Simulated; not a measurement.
# Phonons of GaCuSe2 (I-42d) against volume, part 2 of 3

Aim: how do the optical modes of GaCuSe2 (I-42d) move with volume?

DFT PBEsol, scalar-relativistic, plane waves, PAW; PAW set soft_1.

So far: Set-up; Relaxation.

**3. Tight relaxation**

Phonons need small forces and stress, so the relaxation is finished with tight tolerances on 8×8×8 k points.

input.yaml

```yaml
crystal:
  lattice:
    - [-2.7850783384, 2.7850783384, 5.5374950885]
    - [2.7850783384, -2.7850783384, 5.5374950885]
    - [2.7850783384, 2.7850783384, -5.5374950885]
  atoms:
    - { symbol: Cu, position: [0.0, 0.0, 0.0] }
    - { symbol: Cu, position: [0.75, 0.25, 0.5] }
    - { symbol: Ga, position: [0.5, 0.5, 0.0] }
    - { symbol: Ga, position: [0.25, 0.75, 0.5] }
    - { symbol: Se, position: [0.375, 0.3668021564, 0.4918021564] }
    - { symbol: Se, position: [0.6331978436, 0.125, 1.0081978436] }
    - { symbol: Se, position: [0.875, 0.8831978436, 0.5081978436] }
    - { symbol: Se, position: [0.1168021564, 0.625, -0.0081978436] }
kpoints:
  mp_grid: { grid: [8, 8, 8] }
hamiltonian:
  xc: pbesol
  pseudopotentials: { kind: paw, paw: { folder: soft_1 }, xc_functional: pbe }
scf:
  occupations: { method: gaussian, width: 0.01 }
output:
  forces: true
  stress: true
  eigenvalues: true
relax:
  adjacent_minimum: "off"
  f_tol: 0.001
  max_steps: 60
  cell: { stress_tol: 0.01 }
```

Started as:

```console
$ dft run input.yaml --threads 4 --pin off --max-ram 16384MiB --backend cpu --events-out ev --progress --plain --runs-dir out
```

Numbers of over 12 decimals in the logs are rounded to 6 here.

What it wrote:

```text
[...]
Crystal: 8 atoms, lattice volume = 171.810 Å³
Basis set: ecut = 420 eV, 3411 PW (Γ), exchange–correlation on 96×96×96 points (8 copies of the dense FFT grid, shifted against one another)
Bands: 77, of which v1, the nominal top of the filled ones, is band 64 counted from 1 (63 counted from 0)
Symmetry: 8 space group operations
[...]
k-points: 59 of 512 (time reversal used)
[...]
atoms:
    - { symbol: Cu, position: [0.0, 0.0, 0.0] }
    - { symbol: Cu, position: [0.75, 0.25, 0.500000] }
    - { symbol: Ga, position: [0.5, 0.5, 0.0] }
    - { symbol: Ga, position: [0.25, 0.75, 0.500000] }
    - { symbol: Se, position: [0.375000, 0.366802, 0.491802] }
    - { symbol: Se, position: [0.633198, 0.125000, 1.0081978436] }
    - { symbol: Se, position: [0.875000, 0.883198, 0.508198] }
    - { symbol: Se, position: [0.116802, 0.625, -0.00819784] }
[key lines of the parts left out:]
SCF converged after 7 iterations
Free energy (F): -42364.479236 eV
Fermi energy:    8.664031 eV
P = ⅓ Tr σ = 0.0015 GPa (0.015 kbar)
```

Run time: 50 s. Hardware: 4 threads of Arm Neoverse V2, shared host; peak memory 1.1 GiB; 3.3 min of CPU time.

Little changed from the start: no atom moved by 0.005 Å and no cell edge by 0.1 %.

The largest force component left is 0.65 meV/Å and the pressure is 0.001 GPa, within the tolerances set. The cell now holds 21.48 Å³/atom.

**4. Zone-centre response at rest**

Phonons follow from the second derivative of the energy, found here by linear response.

The modes at rest are the reference of the series.

Edit input.yaml of step 3 so:

```diff
@@ -22,9 +22,4 @@
 output:
-  forces: true
-  stress: true
   eigenvalues: true
-relax:
-  adjacent_minimum: "off"
-  f_tol: 0.001
-  max_steps: 60
-  cell: { stress_tol: 0.01 }
+phonons:
+  method: dfpt
```

What it wrote:

```text
[...]
Crystal: 8 atoms, lattice volume = 171.810 Å³
Basis set: ecut = 420 eV, 3411 PW (Γ), exchange–correlation on 96×96×96 points (8 copies of the dense FFT grid, shifted against one another)
Bands: 77, of which v1, the nominal top of the filled ones, is band 64 counted from 1 (63 counted from 0)
Symmetry: 8 space group operations
k-points: 260 of 512 (irreducible under 1 space group operation, time reversal used)
[...]
SCF iter   1: F=—  HF=-42365.560329 eV  |F-HF|=—  |Δ(HF+E_count)|=         —  Δρ=5.23e-2  dr2=3.53e0  ethr=3.10e-3  ⟨swp⟩=5.2  Hψ=66970  notcnv=0
[...]
SCF iter  15: F=-42364.479236 eV  HF=-42364.479236 eV  |F-HF|=1.46e-11  |Δ(HF+E_count)|=  1.46e-11  Δρ=3.79e-8  dr2=2.33e-12  ethr=1.00e-12  ⟨swp⟩=11.0  Hψ=111721  notcnv=0
SCF 1 converged in 15 iterations: F = -42364.479236 eV  dr2 = 2.33e-12
[...]
DFPT response loops at Γ: preconditioner auto → Resta (q_TF=auto, 2.598 Å⁻¹)  ε∞=22.3 (no band partly filled); β = 1.00, the filter's whole step (`scf.mixing.beta` (0.50) is not read by the response loops at its default; to damp them type it under 1.00, their step now; it binds the ground state too); Broyden in place of MSR1
SCF converged after 15 iterations
Free energy (F): -42364.479236 eV
[...]
Internal energy: -42364.479236 eV  (E = F + TS)
E sigma→0 (E₀):  -42364.479236 eV
Fermi energy:    8.664032 eV
[...]
--- Band table (eV; the first three rows and the last of 260) ---
  k-point 0: bands = [... 60 lower, 6.8817, 8.5120, 8.5120, 8.6035, 8.7246, 10.3717, 10.6887, 12.4847, ... 9 higher]
  k-point 1: bands = [... 60 lower, 6.9765, 7.6336, 8.3649, 8.4696, 9.6324, 10.5807, 11.1954, 12.3170, ... 9 higher]
  k-point 2: bands = [... 60 lower, 7.1526, 7.2428, 7.8993, 8.3474, 10.2250, 10.6624, 11.7188, 12.1126, ... 9 higher]
  k-point 259: bands = [... 60 lower, 7.2939, 7.2939, 7.6128, 7.6128, 10.3006, 10.3006, 10.3720, 10.3720, ... 9 higher]
--- Phonons (Γ-DFPT): 7 representative perturbations + reference, on 260 of 512 k-points (Σ response iterations 28) ---
  k mesh reduced under 1 symmetry operation, with k and −k counted as one. Each operation leaves every solved perturbation unchanged. A smaller set is not used because it would not reduce the number of displacements times k-points to solve
  ASR residual: 5.719e-5 → 0.000e0 eV/Å²; symmetrization residual: 3.674e-5 eV/Å²
  ASR residual per site (eV/Å²): 5.21e-5 5.21e-5 5.72e-5 5.72e-5 1.84e-5 1.84e-5 1.84e-5 1.84e-5
  Γ frequencies (cm⁻¹): 0.00 0.00 0.00 63.33 63.33 81.05 91.14 91.14 91.26 162.30 162.30 179.68 181.69 182.76 196.99 201.93 203.45 203.45 233.86 233.86 237.44 239.48 239.48 243.74
  non-analytic LO–TO correction: not included (Born effective charges unavailable; polar crystals: no LO–TO splitting at Γ)
```

Wall time 18 min (4 threads); peak memory 9.3 GiB.

Numbers from this step:

```yaml
sum_rule_residual_before_enforcement: 5.72e-5 eV/Å²
point_group: -42m
highest_optical_mode_at_the_zone_centre_no_lo_to_term: 243.7 cm⁻¹
lowest_optical_zone_centre_mode: 63.33 cm⁻¹
```

Without the LO-TO term. Patterns of degenerate modes are one choice out of their space. Modes at Γ, with each element's share of the kinetic energy:

| mode | frequency (cm⁻¹) | symmetry | Cu % | Ga % | Se % |
| --- | --- | --- | --- | --- | --- |
| 1 | 0.0 | acoustic | 22 | 24 | 54 |
| 2 | 0.0 | acoustic | 22 | 24 | 54 |
| 3 | 0.0 | acoustic | 22 | 24 | 54 |
| 4 | 63.3 | E | 49 | 11 | 40 |
| 5 | 63.3 | E | 49 | 11 | 40 |
| 6 | 81.0 | B2 | 37 | 31 | 33 |
| 7 | 91.1 | E | 16 | 43 | 41 |
| 8 | 91.1 | E | 16 | 43 | 41 |
| 9 | 91.3 | B1 | 45 | 22 | 34 |
| 10 | 162.3 | E | 72 | 17 | 11 |
| 11 | 162.3 | E | 72 | 17 | 11 |
| 12 | 179.7 | B1 | 54 | 27 | 19 |
| 13 | 181.7 | A1 | 0 | 0 | 100 |
| 14 | 182.8 | A2 | 0 | 0 | 100 |
| 15 | 197.0 | A2 | 0 | 0 | 100 |
| 16 | 201.9 | B2 | 41 | 7 | 52 |
| 17 | 203.4 | E | 40 | 2 | 58 |
| 18 | 203.4 | E | 40 | 2 | 58 |
| 19 | 233.9 | E | 0 | 46 | 54 |
| 20 | 233.9 | E | 0 | 46 | 54 |
| 21 | 237.4 | B2 | 1 | 38 | 61 |
| 22 | 239.5 | E | 2 | 58 | 41 |
| 23 | 239.5 | E | 2 | 58 | 41 |
| 24 | 243.7 | B1 | 1 | 51 | 48 |

Displacements in mode 5 (63.3 cm⁻¹), the largest set to 1:
```
Cu1  1.00 -0.46  0.00
Cu2 -0.58  0.93  0.00
Ga3  0.16 -0.46  0.00
Ga4 -0.48  0.10  0.00
Se5 -0.39  0.41  0.30
Se6  0.36 -0.44 -0.26
Se7 -0.39  0.41 -0.30
Se8  0.36 -0.44  0.26
```

Displacements in mode 7 (91.1 cm⁻¹), the largest set to 1:
```
Cu1 -0.66  0.00  0.00
Cu2 -0.62 -0.23  0.00
Ga3  0.65 -0.83  0.00
Ga4  0.32  1.00  0.00
Se5 -0.27  0.07 -0.15
Se6  0.36 -0.05  0.84
Se7 -0.27  0.07  0.15
Se8  0.36 -0.05 -0.84
```

Before it was imposed, the acoustic sum rule was missed by 5.7e-5 eV/Å². Small misses are needed for a sound result but don't prove that mesh and cutoff are converged. The lowest optical mode is real, 63.3 cm⁻¹.

**5. Relaxation of a member: 0.94 times the volume at rest**

The cell is set to 0.94 times the volume at rest, and shape and atoms relax at that volume.

input.yaml

```yaml
crystal:
  lattice:
    - [-2.7283428616, 2.7283428616, 5.423980845]
    - [2.7283428616, -2.7283428616, 5.423980845]
    - [2.7283428616, 2.7283428616, -5.423980845]
  atoms:
    - { symbol: Cu, position: [0.0, 0.0, 0.0] }
    - { symbol: Cu, position: [0.75, 0.25, 0.5] }
    - { symbol: Ga, position: [0.5, 0.5, 0.0] }
    - { symbol: Ga, position: [0.25, 0.75, 0.5] }
    - { symbol: Se, position: [0.375, 0.3662990145, 0.4912990145] }
    - { symbol: Se, position: [0.6337009855, 0.125, 1.0087009855] }
    - { symbol: Se, position: [0.875, 0.8837009855, 0.5087009855] }
    - { symbol: Se, position: [0.1162990145, 0.625, -0.0087009855] }
kpoints:
  mp_grid: { grid: [8, 8, 8] }
hamiltonian:
  xc: pbesol
  pseudopotentials: { kind: paw, paw: { folder: soft_1 }, xc_functional: pbe }
scf:
  occupations: { method: gaussian, width: 0.01 }
output:
  forces: true
  stress: true
  eigenvalues: true
relax:
  adjacent_minimum: "off"
  f_tol: 0.001
  max_steps: 60
  cell: { stress_tol: 0.01, fix: [volume] }
```

What it wrote:

```text
[...]
Crystal: 8 atoms, lattice volume = 161.501 Å³
Basis set: ecut = 420 eV, 3115 PW (Γ), exchange–correlation on 90×90×90 points (8 copies of the dense FFT grid, shifted against one another)
Bands: 77, of which v1, the nominal top of the filled ones, is band 64 counted from 1 (63 counted from 0)
Symmetry: 8 space group operations
[...]
k-points: 59 of 512 (time reversal used)
[...]
- [2.728473, 2.728473, -5.423462]
  atoms:
    - { symbol: Cu, position: [0, 0, 0] }
    - { symbol: Cu, position: [0.750000, 0.25, 0.500000] }
    - { symbol: Ga, position: [0.5, 0.5, 0] }
    - { symbol: Ga, position: [0.25, 0.750000, 0.500000] }
    - { symbol: Se, position: [0.375, 0.366065, 0.491065] }
    - { symbol: Se, position: [0.633935, 0.125000, 1.008935] }
    - { symbol: Se, position: [0.875, 0.883935, 0.508935] }
    - { symbol: Se, position: [0.116065, 0.625, -0.00893492] }
[key lines of the parts left out:]
SCF converged after 6 iterations
Free energy (F): -42364.324599 eV
Fermi energy:    9.733653 eV
P = ⅓ Tr σ = 5.1005 GPa (51.005 kbar)
```

The job ended after 80 s (4 threads; peak memory 1 GiB; 5.3 min of CPU time).

Little changed from the start: no atom moved by 0.005 Å and no cell edge by 0.1 %.

Numbers from this step:

```yaml
pressure: 5.101 GPa
gap_on_the_k_mesh: 0.3923 eV
volume_per_atom: 20.19 Å³
```

The largest force component left is 0.060 meV/Å, at a pressure of 5.10 GPa.

**6. Zone-centre modes of the member: 0.94 times the volume at rest**

The zone-centre modes follow for 0.94 times the volume at rest.

input.yaml

```yaml
crystal:
  lattice:
    - [-2.7284733053, 2.7284733053, 5.4234622345]
    - [2.7284733053, -2.7284733053, 5.4234622345]
    - [2.7284733053, 2.7284733053, -5.4234622345]
  atoms:
    - { symbol: Cu, position: [0.0, 0.0, 0.0] }
    - { symbol: Cu, position: [0.75, 0.25, 0.5] }
    - { symbol: Ga, position: [0.5, 0.5, 0.0] }
    - { symbol: Ga, position: [0.25, 0.75, 0.5] }
    - { symbol: Se, position: [0.375, 0.3660650781, 0.4910650781] }
    - { symbol: Se, position: [0.6339349219, 0.125, 1.0089349219] }
    - { symbol: Se, position: [0.875, 0.8839349219, 0.5089349219] }
    - { symbol: Se, position: [0.1160650781, 0.625, -0.0089349219] }
kpoints:
  mp_grid: { grid: [8, 8, 8] }
hamiltonian:
  xc: pbesol
  pseudopotentials: { kind: paw, paw: { folder: soft_1 }, xc_functional: pbe }
scf:
  occupations: { method: fixed }
output:
  eigenvalues: true
phonons:
  method: dfpt
```

What it wrote:

```text
[...]
Crystal: 8 atoms, lattice volume = 161.501 Å³
Basis set: ecut = 420 eV, 3115 PW (Γ), exchange–correlation on 96×96×96 points (8 copies of the dense FFT grid, shifted against one another)
Bands: 77, of which v1, the nominal top of the filled ones, is band 64 counted from 1 (63 counted from 0)
Symmetry: 8 space group operations
k-points: 260 of 512 (irreducible under 1 space group operation, time reversal used)
[...]
SCF iter   1: F=—  HF=-42365.300431 eV  |F-HF|=—  |Δ(HF+E_count)|=         —  Δρ=5.22e-2  dr2=3.16e0  ethr=3.10e-3  ⟨swp⟩=5.0  Hψ=56599  notcnv=0  defer=2764
[...]
SCF iter  14: F=-42364.324599 eV  HF=-42364.324599 eV  |F-HF|=5.82e-11  |Δ(HF+E_count)|=  2.26e-10  Δρ=1.67e-7  dr2=2.85e-11  ethr=1.00e-12  ⟨swp⟩=5.2  Hψ=106195  notcnv=0
SCF 1 converged in 14 iterations: F = -42364.324599 eV  dr2 = 2.85e-11
[...]
SCF converged after 14 iterations
Free energy (F): -42364.324599 eV
[...]
Internal energy: -42364.324599 eV  (E = F + TS)
E sigma→0 (E₀):  -42364.324599 eV
Fermi energy:    9.537496 eV
[...]
--- Band table (eV; the first three rows and the last of 260) ---
  k-point 0: bands = [... 60 lower, 7.5908, 9.4456, 9.4456, 9.5375, 9.9298, 11.1912, 11.6664, 13.4549, ... 9 higher]
  k-point 1: bands = [... 60 lower, 7.7100, 8.5542, 9.2581, 9.3969, 10.7994, 11.4622, 12.2003, 13.3196, ... 9 higher]
  k-point 2: bands = [... 60 lower, 7.9134, 8.0324, 8.7177, 9.2544, 11.3909, 11.6576, 12.7399, 13.1883, ... 9 higher]
  k-point 259: bands = [... 60 lower, 8.0605, 8.0605, 8.4055, 8.4055, 11.2059, 11.2059, 11.2878, 11.2878, ... 9 higher]
[...]
ASR residual: 2.982e-4 → 0.000e0 eV/Å²; symmetrization residual: 1.706e-5 eV/Å²
[...]
```

It took 17 min on 4 threads; peak memory 8.9 GiB.

This step gave:

```yaml
sum_rule_residual_before_enforcement: 2.98e-4 eV/Å²
highest_optical_mode_at_the_zone_centre_no_lo_to_term: 269.5 cm⁻¹
lowest_optical_zone_centre_mode: 54.08 cm⁻¹
```

Without the LO-TO term. Patterns of degenerate modes are one choice out of their space. Modes at Γ, with each element's share of the kinetic energy:

| mode | frequency (cm⁻¹) | symmetry | Cu % | Ga % | Se % |
| --- | --- | --- | --- | --- | --- |
| 1 | 0.0 | acoustic | 22 | 24 | 54 |
| 2 | 0.0 | acoustic | 22 | 24 | 54 |
| 3 | 0.0 | acoustic | 22 | 24 | 54 |
| 4 | 54.1 | E | 44 | 12 | 44 |
| 5 | 54.1 | E | 44 | 12 | 44 |
| 6 | 78.7 | B2 | 33 | 30 | 37 |
| 7 | 87.4 | E | 15 | 41 | 44 |
| 8 | 87.4 | E | 15 | 41 | 44 |
| 9 | 89.5 | B1 | 38 | 24 | 38 |
| 10 | 183.8 | E | 72 | 21 | 7 |
| 11 | 183.8 | E | 72 | 21 | 7 |
| 12 | 199.8 | B1 | 59 | 31 | 11 |
| 13 | 200.2 | A1 | 0 | 0 | 100 |
| 14 | 201.5 | A2 | 0 | 0 | 100 |
| 15 | 215.9 | A2 | 0 | 0 | 100 |
| 16 | 230.4 | B2 | 42 | 9 | 49 |
| 17 | 234.0 | E | 42 | 4 | 54 |
| 18 | 234.0 | E | 42 | 4 | 54 |
| 19 | 260.4 | E | 1 | 48 | 51 |
| 20 | 260.4 | E | 1 | 48 | 51 |
| 21 | 263.3 | E | 4 | 50 | 46 |
| 22 | 263.3 | E | 4 | 50 | 46 |
| 23 | 263.4 | B2 | 3 | 37 | 60 |
| 24 | 269.5 | B1 | 3 | 46 | 51 |

Displacements in mode 4 (54.1 cm⁻¹), the largest set to 1:
```
Cu1  1.00  0.20  0.00
Cu2 -0.96  0.34  0.00
Ga3  0.44 -0.25  0.00
Ga4 -0.47 -0.19  0.00
Se5 -0.04  0.58  0.36
Se6  0.04 -0.60 -0.03
Se7 -0.04  0.58 -0.36
Se8  0.04 -0.60  0.03
```

Displacements in mode 17 (234.0 cm⁻¹), the largest set to 1:
```
Cu1 -0.01  1.00  0.00
Cu2 -1.00  0.04  0.00
Ga3 -0.23  0.17  0.00
Ga4 -0.16  0.24  0.00
Se5  0.05 -0.54 -0.48
Se6  0.52 -0.06 -0.46
Se7  0.05 -0.54  0.48
Se8  0.52 -0.06  0.46
```

Without the LO-TO term the lowest optical mode is real, 54.1 cm⁻¹, and the highest lies at 269.5 cm⁻¹.

Between step 4 and this run (occupations fixed and volume ratio 0.94) the value for the highest optical mode at the zone centre (no LO-TO term) moves from 244 cm⁻¹ to 270 cm⁻¹ (+11 %).

**7. Relaxation of a member: 1.06 times the volume at rest**

The cell is set to 1.06 times the volume at rest, and shape and atoms relax at that volume.

input.yaml

```yaml
crystal:
  lattice:
    - [-2.8394973784, 2.8394973784, 5.6469131219]
    - [2.8394973784, -2.8394973784, 5.6469131219]
    - [2.8394973784, 2.8394973784, -5.6469131219]
  atoms:
    - { symbol: Cu, position: [0.0, 0.0, 0.0] }
    - { symbol: Cu, position: [0.75, 0.25, 0.5] }
    - { symbol: Ga, position: [0.5, 0.5, 0.0] }
    - { symbol: Ga, position: [0.25, 0.75, 0.5] }
    - { symbol: Se, position: [0.375, 0.3673496315, 0.4923496315] }
    - { symbol: Se, position: [0.6326503685, 0.125, 1.0076503685] }
    - { symbol: Se, position: [0.875, 0.8826503685, 0.5076503685] }
    - { symbol: Se, position: [0.1173496315, 0.625, -0.0076503685] }
kpoints:
  mp_grid: { grid: [8, 8, 8] }
hamiltonian:
  xc: pbesol
  pseudopotentials: { kind: paw, paw: { folder: soft_1 }, xc_functional: pbe }
scf:
  occupations: { method: gaussian, width: 0.01 }
output:
  forces: true
  stress: true
  eigenvalues: true
relax:
  adjacent_minimum: "off"
  f_tol: 0.001
  max_steps: 60
  cell: { stress_tol: 0.01, fix: [volume] }
```

What it wrote:

```text
[...]
Crystal: 8 atoms, lattice volume = 182.118 Å³
Basis set: ecut = 420 eV, 3563 PW (Γ), exchange–correlation on 96×96×96 points (8 copies of the dense FFT grid, shifted against one another)
Bands: 77, of which v1, the nominal top of the filled ones, is band 64 counted from 1 (63 counted from 0)
Symmetry: 8 space group operations
[...]
k-points: 59 of 512 (time reversal used)
[...]
- [2.839439, 2.839439, -5.647145]
  atoms:
    - { symbol: Cu, position: [0, 0, 0] }
    - { symbol: Cu, position: [0.75, 0.250000, 0.5] }
    - { symbol: Ga, position: [0.5, 0.5, 0] }
    - { symbol: Ga, position: [0.250000, 0.75, 0.5] }
    - { symbol: Se, position: [0.375, 0.367661, 0.492661] }
    - { symbol: Se, position: [0.632339, 0.125000, 1.007339] }
    - { symbol: Se, position: [0.875000, 0.882339, 0.507339] }
    - { symbol: Se, position: [0.117661, 0.625, -0.00733901] }
[key lines of the parts left out:]
SCF converged after 7 iterations
Free energy (F): -42364.357447 eV
Fermi energy:    7.735156 eV
P = ⅓ Tr σ = -3.5781 GPa (-35.781 kbar)
```

It took 85 s on 4 threads; peak memory 1.1 GiB.

(Continued in part 3 of 3.)

[Logs are printed without paths, hosts, clocks, repeated set-up lines and the standing remarks that a program may print on its own settings, such as how far it seeks lower states.]

[Hosts, paths, dates, database ids (printed as entryN), source tags and the programs' standing remarks are cut or masked in the printed files.]
